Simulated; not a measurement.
## Al(100) slab, 3 layers: phonon inputs changed

Which inputs matter for the phonons of Al(100) slab, 3 layers, and which break the run?

Program: an electronic-structure code. Level of theory: DFT PBEsol, scalar-relativistic, plane waves, PAW; PAW set soft_1. Results are calculated unless marked as measured.

### 1. The starting structure

The cell holds 3 atoms: 3 Al. Cell: a = 2.721 Å, b = 2.721 Å, c = 31.880 Å, α = 90.0°, β = 90.0°, γ = 90.0°. It derives from Al. Vacuum lies along c.

### 2. Linear response at the zone centre

The cell comes from relaxations at this level that are not shown. The zone centre comes first: it holds the modes that light can see, as far as symmetry allows. No field response is asked, since the mesh shows no gap.

Contents of input.yaml:

```yaml
crystal:
  lattice:
    - [1.9238061815, 1.9238061815, 0.0]
    - [-1.9238061815, 1.9238061815, 0.0]
    - [0.0, 0.0, 31.8800272]
  atoms:
    - { symbol: Al, position: [0.0, 0.0, 0.1992423379] }
    - { symbol: Al, position: [0.5, 0.5, 0.2672519677] }
    - { symbol: Al, position: [0.0, 0.0, 0.3352615976] }
  periodic: [true, true, false]
kpoints:
  mp_grid: { grid: [16, 16, 1] }
hamiltonian:
  xc: pbesol
  pseudopotentials: { kind: paw, paw: { folder: soft_1 }, xc_functional: pbe }
scf:
  occupations: { method: methfessel_paxton, width: 0.2 }
output:
  eigenvalues: true
phonons:
  method: dfpt
```

Started as:

```
dft run input.yaml --threads 4 --pin off --max-ram 16384MiB --backend cpu --events-out ev --progress --plain --runs-dir out
```

Numbers of over 12 decimals in the logs are rounded to 6 here.

What it wrote:

```text
Warning: crystal.symmetry: narrowed to the stabiliser of the run's FFT grids — unitary ops 16 → 8. A phonons.method: dfpt run fills in the rows of the dynamical matrix that it does not solve by its symmetry operations, which is exact only for operations that map its FFT grids onto themselves: filled in by any other, the frequencies could depend on the order in which like atoms are typed, or, by more than the grids' own error, on where the crystal sits among the grids' points. Excluded: 8 operations. The run can therefore solve more perturbations, solve them on more k-points, or both, and cost more. [rest of the remark cut]
Engine: dft, aarch64-unknown-linux-gnu
Pseudopotentials: kind: paw
Pseudopotential: Al, paw, valence charge 3, recommended cutoff 420 eV (normal), soft_1/Al.paw
Functional definition: PBEsol
  exchange = pbesol_x
  correlation = pbesol_c
Crystal: 3 atoms, lattice volume = 235.978 Å³
Basis set: ecut = 420 eV, 4711 PW (Γ), exchange–correlation on 40×40×432 points (8 copies of the dense FFT grid, shifted against one another)
Bands: 9, of which v1, the nominal top of the filled ones, is band 5 counted from 1 (4 counted from 0)
Symmetry: 16 space group operations
k-points: 73 of 256 (irreducible under 2 space group operations, time reversal used)
Non-local potential: Al, projectors of the file, l = 0: 2, l = 1: 2, l = 2: 1
PAW form: soft (Blöchl's): semilocal exchange-correlation on the pseudo side does not see the compensation charge
PAW frozen core: Al, regenerated for the run's functional, and the local potential with it (the file was generated under x = pbe(κ = 0.804, μ = 0.219515), c = pbe(β = 0.066725))
PAW one-centre angular grid: Al, 110 points (default); XC on 64 Gauss nodes
Initial density: superposition of atomic densities (neutral atoms: chi_scale 0, normalization atom)
Initial wavefunctions: pseudopotential atomic-orbital guess
Functional: x = pbesol(κ = 0.804, μ = 0.123457), c = pbesol(β = 0.046)
SCF iter   1: F=—  HF=-1573.150625 eV  |F-HF|=—  |Δ(HF+E_count)|=         —  Δρ=1.32e-2  dr2=2.86e0  ethr=3.10e-3  ⟨swp⟩=11.0  Hψ=8187  notcnv=0
preconditioner: auto → LDOS  [metal: Δε(μ)=0.003 eV  Ē_g=7.341 eV  σ=0.200 eV  W_gap=0.01  n_scr=16 (ndim 8)  ℏωp=7.3 eV  f_vac=0.674  D(μ)=1.23/eV (n_scr^D=8)  β→1.0]
SCF iter   2: F=—  HF=-1572.716963 eV  |F-HF|=—  |Δ(HF+E_count)|=   4.34e-1  S|Δr|=    0.00e0  Δρ=7.92e-3  dr2=7.38e-1  ethr=3.10e-3  ⟨swp⟩=4.1  Hψ=2055  notcnv=0  defer=17
SCF iter   3: F=—  HF=-1572.611019 eV  |F-HF|=—  |Δ(HF+E_count)|=   1.06e-1  S|Δr|=    0.00e0  Δρ=1.06e-3  dr2=8.06e-3  ethr=3.10e-3  ⟨swp⟩=3.7  Hψ=1667  notcnv=0  defer=17
SCF iter   4: F=—  HF=-1572.609325 eV  |F-HF|=—  |Δ(HF+E_count)|=   1.69e-3  S|Δr|=    0.00e0  Δρ=2.14e-4  dr2=1.22e-4  ethr=8.95e-5  ⟨swp⟩=2.8  Hψ=1367  notcnv=0  defer=17
SCF iter   5: F=—  HF=-1572.609392 eV  |F-HF|=—  |Δ(HF+E_count)|=   6.73e-5  S|Δr|=    0.00e0  Δρ=2.84e-5  dr2=3.08e-6  ethr=1.36e-6  ⟨swp⟩=3.2  Hψ=1247  notcnv=0  defer=17
SCF iter   6: F=—  HF=-1572.609396 eV  |F-HF|=—  |Δ(HF+E_count)|=   4.01e-6  S|Δr|=    0.00e0  Δρ=3.25e-6  dr2=5.91e-8  ethr=3.42e-8  ⟨swp⟩=2.9  Hψ=1130  notcnv=0  defer=17
SCF iter   7: F=—  HF=-1572.609402 eV  |F-HF|=—  |Δ(HF+E_count)|=   5.25e-6  S|Δr|=    0.00e0  Δρ=4.41e-7  dr2=5.75e-10  ethr=6.56e-10  ⟨swp⟩=3.1  Hψ=1232  notcnv=0  defer=17
iter 8 met the thresholds in force, and the SCF goes on: an eigenvalue changes by 1.40 meV, over its tolerance of 1.00 meV (output.eigenvalues, Limitations)
SCF iter   8: F=-1572.609402 eV  HF=-1572.609402 eV  |F-HF|=4.72e-10  |Δ(HF+E_count)|=   5.21e-9  S|Δr|=    0.00e0  Δρ=3.63e-8  dr2=2.88e-12  ethr=1.00e-12  ⟨swp⟩=13.2  Hψ=6983  notcnv=0
SCF iter   9: F=-1572.609402 eV  HF=-1572.609402 eV  |F-HF|=2.05e-12  |Δ(HF+E_count)|=  4.72e-10  S|Δr|=    0.00e0  Δρ=4.56e-9  dr2=5.94e-14  ethr=1.00e-12  ⟨swp⟩=6.5  Hψ=3444  notcnv=0
SCF 1 converged in 9 iterations: F = -1572.609402 eV  dr2 = 5.94e-14
  greatest PAW one-centre occupation: 0.485 electrons in one spin orbital (limit 2), on the Al atom at site 2 (counted from 0), in its partial waves of l = 0
DFPT response loops at Γ: preconditioner auto → none (partly filled bands, converged f_vac=0.694); β = 0.50; Broyden in place of MSR1
SCF converged after 9 iterations
Stability not checked: this state was not tested for a lower state beside it, because cold or Methfessel-Paxton smearing, or corrected tetrahedra, fill the levels in a way that the test cannot read (fill_not_monotonic; see scf.lower_state_search)
an eigenvalue changed by more than its tolerance at an iteration that met the thresholds in force, so the SCF went on 1 time: the last check found none over its tolerance
Free energy (F): -1572.609402 eV
Harris-Foulkes:  -1572.609402 eV  (|F-HF|=2.05e-12)
Internal energy: -1572.608349 eV  (E = F + TS)
E sigma→0 (E₀):  -1572.609139 eV
Entropy (-TS):   -0.001052 eV (-0.351 meV/atom)
Fermi energy:    -4.254772 eV
--- Per-component energies (eV) ---
  E_band       = -75.227192
  E_kinetic    = 64.704837
  E_local      = -5721.713842  (includes V_loc(G=0)·N_el)
  E_nonlocal   = 31.251229
  E_hartree    = 2823.183790
  E_xc         = -110.203114
  E_vxc        = -85.339476  (∫ρ·V_xc dr)
  E_paw        = -1370.266723  (= ΣΔE_a)
  E_vpaw       = -10.497507  (= ΣTr[D̂ρ^β])
  E_aug_tail   = -0.000007  (compensation charges beyond the density's cutoff)
  E_ewald      = 2710.378062
  E_core_change = 0.057417  (= ΣΔE_core)
  E_smearing   = -0.001052  (= −TS)
  E_closure    = -0.000000  (closes the sum)
  Σ components = -1572.609402   (vs F -1572.609402, Δ=0.00e0)
--- Band table (eV; the first three rows and the last of 73) ---
  k-point 0: bands = ["-14.9049", "-12.9024", "-9.8546", "-6.7993", "-3.0570", "-0.7543 (-0.7561°)", "0.0216 (-0.0556°)", "0.5744", "1.1352"]
  k-point 1: bands = ["-14.8272", "-12.8255", "-9.7778", "-6.7262", "-2.9845", "-0.6773 (-0.6791°)", "0.0988 (0.0225°)", "0.6519", "1.2000"]
  k-point 2: bands = ["-14.5945", "-12.5949", "-9.5481", "-6.5072", "-2.7739", "-0.5292 (-0.5292°)", "-0.4495 (-0.4512°)", "0.3403", "0.8685"]
  k-point 72: bands = ["-6.0153", "-6.0153", "-4.5611", "-4.1802", "-4.1802", "-4.1531", "-2.6469", "-2.0095", "-1.4297"]
  ° read free of the cell's end (the report's vacuum.weakly_bound_levels)
--- Phonons (Γ-DFPT): 6 representative perturbations + reference, on 73 of 256 k-points (Σ response iterations 20) ---
  ASR residual: 2.693e-5 → 0.000e0 eV/Å²; symmetrization residual: 4.213e-6 eV/Å²
  The last average, over the group as it would stand without the narrowing to the FFT grids, took up to 1.922e-7 eV/Å² of the zone centre's force constants
  ASR residual per site (eV/Å²): 2.69e-5 5.62e-6 3.65e-6
  Γ frequencies (cm⁻¹): 0.00 0.00 0.00 61.77 61.77 153.55 153.55 159.51 275.63
  non-analytic LO–TO correction: not included (Born effective charges unavailable; polar crystals: no LO–TO splitting at Γ)
```

Run time: 19 s. Hardware: 4 threads of Arm Neoverse V2, shared host; peak memory 0.86 GiB.

In the SCF lines HF is the Harris–Foulkes energy and dr2 the Hartree energy of the density residual, in eV; the loop may stop once dr2 is under the threshold and the program's other checks hold. Hψ counts applications of the Hamiltonian.

Numbers from this step:

- gap on the k-mesh: 0 eV
- sum-rule residual before enforcement: 2.69e-5 eV/Å²
- point group: 4/mmm
- area per atom: 2.467 Å²
- highest optical mode at the zone centre (no LO-TO term): 275.6 cm⁻¹
- lowest optical zone-centre mode: 61.77 cm⁻¹

Patterns of degenerate modes are one choice out of their space. Modes at Γ:

```csv
mode,frequency (cm⁻¹),symmetry
1,0.0,acoustic
2,0.0,acoustic
3,0.0,acoustic
4,61.8,Eg
5,61.8,Eg
6,153.6,Eu
7,153.6,Eu
8,159.5,A1g
9,275.6,A2u
```

Displacements in mode 5 (61.8 cm⁻¹), the largest set to 1:
```
Al1 -1.00  0.00  0.00
Al2  0.00  0.00  0.00
Al3  1.00  0.00  0.00
```

Displacements in mode 9 (275.6 cm⁻¹), the largest set to 1:
```
Al1  0.00  0.00 -0.50
Al2  0.00  0.00  1.00
Al3  0.00  0.00 -0.50
```

Before it was imposed, the acoustic sum rule was missed by 2.7e-5 eV/Å². Small misses are needed for a sound result but don't prove that mesh and cutoff are converged. The lowest optical mode is real, 61.8 cm⁻¹.

### 3. Response at finite wavevector

Stability and thermal properties need the whole zone. Linear response on a 4×4×1 q mesh gives force constants as far as a supercell of that size would.

input.yaml: that of step 2 with these lines changed.

```diff
@@ -21 +21,6 @@
   method: dfpt
+  qmesh: [4, 4, 1]
+  temperatures: { t_max: 1000, t_step: 50 }
+  qpath:
+    path: [[0.0, 0.0, 0.0], [0.0, 0.5, 0.0], [0.5, 0.5, 0.0], [0.0, 0.0, 0.0]]
+    npoints: 10
```

What it wrote:

```text
[...]
Crystal: 3 atoms, lattice volume = 235.978 Å³
Basis set: ecut = 420 eV, 4711 PW (Γ), exchange–correlation on 40×40×432 points (8 copies of the dense FFT grid, shifted against one another)
Bands: 9, of which v1, the nominal top of the filled ones, is band 5 counted from 1 (4 counted from 0)
Symmetry: 16 space group operations
k-points: 45 of 256 (irreducible under 8 space group operations)
[...]
SCF iter   1: F=—  HF=-1573.150648 eV  |F-HF|=—  |Δ(HF+E_count)|=         —  Δρ=1.32e-2  dr2=2.86e0  ethr=3.10e-3  ⟨swp⟩=11.1  Hψ=5096  notcnv=0
[...]
SCF iter   9: F=-1572.609402 eV  HF=-1572.609402 eV  |F-HF|=7.50e-12  |Δ(HF+E_count)|=  7.86e-10  S|Δr|=    0.00e0  Δρ=5.68e-9  dr2=8.18e-14  ethr=1.00e-12  ⟨swp⟩=7.0  Hψ=2193  notcnv=0
SCF 1 converged in 9 iterations: F = -1572.609402 eV  dr2 = 8.18e-14
[...]
phonons: the bands overlap, so this run is a metal and interpolates without the dipole-dipole term. If the crystal is really an insulator or semiconductor, its LO-TO splitting is missing
NSCF: frozen V_eff on 45 k-points
[...]
DFPT response loops at q = (0, 0, 0) (fractional): preconditioner auto → none (partly filled bands, converged f_vac=0.694); β = 0.50; Broyden in place of MSR1
[...]
SCF converged after 9 iterations
[...]
Free energy (F): -1572.609402 eV
[...]
Internal energy: -1572.608349 eV  (E = F + TS)
E sigma→0 (E₀):  -1572.609139 eV
Entropy (-TS):   -0.001052 eV (-0.351 meV/atom)
Fermi energy:    -4.254772 eV
[...]
--- Band table (eV; the first three rows and the last of 45) ---
[...]
° read free of the cell's end (the report's vacuum.weakly_bound_levels)
--- Phonons (Γ-DFPT): 6 representative perturbations + reference (Σ response iterations 20) ---
  ASR residual: 2.657e-5 → 0.000e0 eV/Å²; symmetrization residual: 9.879e-7 eV/Å²
[...]
ASR residual per site (eV/Å²): 2.66e-5 5.55e-6 4.06e-6
  Γ frequencies (cm⁻¹): 0.00 0.00 0.00 61.77 61.77 153.55 153.55 159.51 275.63
--- Phonons (arbitrary-q DFPT): 6 irreducible q on the 4×4×1 mesh ---
  q = [0.0000, 0.0000, 0.0000] (star 1, of the zone-centre solve; hermiticity 3.93e-7, symmetrization 3.83e-16, taken by the last average 5.63e-8): -0.00 -0.00 -0.00 61.77 61.77 153.55 153.55 159.51 275.63
  q = [0.0000, 0.2500, 0.0000] (star 4, 6 solved perturbations in 1200 linear systems a pass and spin channel, the states on 256 of 256 k-point pairs; hermiticity 1.76e-7, symmetrization 1.61e-10, taken by the last average 3.61e-6): 45.59 48.24 73.65 122.25 146.81 201.62 234.15 262.00 262.22
[...]
q = [0.2500, 0.2500, 0.0000] (star 4, 9 solved perturbations on 136 of 256 k-point pairs; hermiticity 1.53e-7, symmetrization 1.09e-10, taken by the last average 2.26e-6): 102.45 129.85 181.81 188.97 219.08 221.22 252.61 253.69 270.47
[...]
sum rule: each row above includes the acoustic sum rule's correction from the zone centre's row sums; it moved no ω² by more than (0.52 cm⁻¹)²
  mesh force constants: q→R imaginary residual 1.56e-18; ASR residual 2.657e-5 → 0.000e0 eV/Å²; symmetrization residual 2.665e-15 eV/Å²
  interpolated dispersion: 31 rows × 9 modes
  density of states and harmonic sums: on the 24×24×1 q-mesh, interpolated from the force constants of a 4×4×1 supercell (no non-analytic term)
  largest difference from the sums on the solved wave vectors: F 4.07e-2 eV, S 6.20e-5 and C_V 2.14e-5 eV/K
  zero-point energy: 0.107386 eV/cell   skipped modes (ω ≤ 0): 11, of them read as no rigid motion or as one in doubt: 8 (5.903e-2 modes/cell left out, lowest -25.01 cm⁻¹)   left out of the sums: 7.14e-3 of the cell's modes: C_V's classical limit lies that fraction below 3 k_B per atom; for a crystal, a wire or a layer, F and S can be off by more, and a phonons.interpolated_qmesh denser along its periods is the remedy for the sampling
```

The job ended after 2.6 min (4 threads; peak memory 1.4 GiB).

Numbers from this step:

| Item | Value |
| --- | --- |
| sum-rule residual before enforcement | 2.66e-5 eV/Å² |
| lowest frequency on the path | -25.01 cm⁻¹ |
| highest frequency on the path or at a solved wavevector | 344.4 cm⁻¹ |
| lowest mode on the q mesh (acoustic modes at Γ apart) | -25.01 cm⁻¹ |

Frequencies (cm⁻¹) solved at each irreducible wavevector; negative means imaginary. Frequencies by wavevector, by row:

```csv
q in reciprocal lattice units,star,mode 1,mode 2,mode 3,mode 4,mode 5,mode 6,mode 7,mode 8,mode 9
0 0 0,1,0,0,0,61.8,61.8,153.6,153.6,159.5,275.6
0 0.25 0,4,45.6,48.2,73.7,122.2,146.8,201.6,234.2,262,262.2
0 -0.5 0,2,-25,31.9,118.8,125.7,156.2,173.3,313.7,343.1,344.4
0.25 0.25 0,4,102.5,129.8,181.8,189,219.1,221.2,252.6,253.7,270.5
0.25 -0.5 0,4,138.8,142.1,172.1,196.6,204.6,239.5,311.5,313.7,332.4
-0.5 -0.5 0,1,139.4,144.8,175.5,283.8,283.8,295.8,295.8,318.2,318.2
```

Symmetry leaves 6 wavevectors to solve. The lowest mode among them, the acoustic zeros apart, lies at q = (0, -0.5, 0) and is imaginary, 25.0i cm⁻¹, so the energy falls along it.

(Continued in part 2 of 2.)

[Logs are printed without paths, hosts, clocks, repeated set-up lines and the standing remarks that a program may print on its own settings, such as how far it seeks lower states.]

[Hosts, paths, dates, database ids (printed as entryN), source tags and the programs' standing remarks are cut or masked in the printed files.]
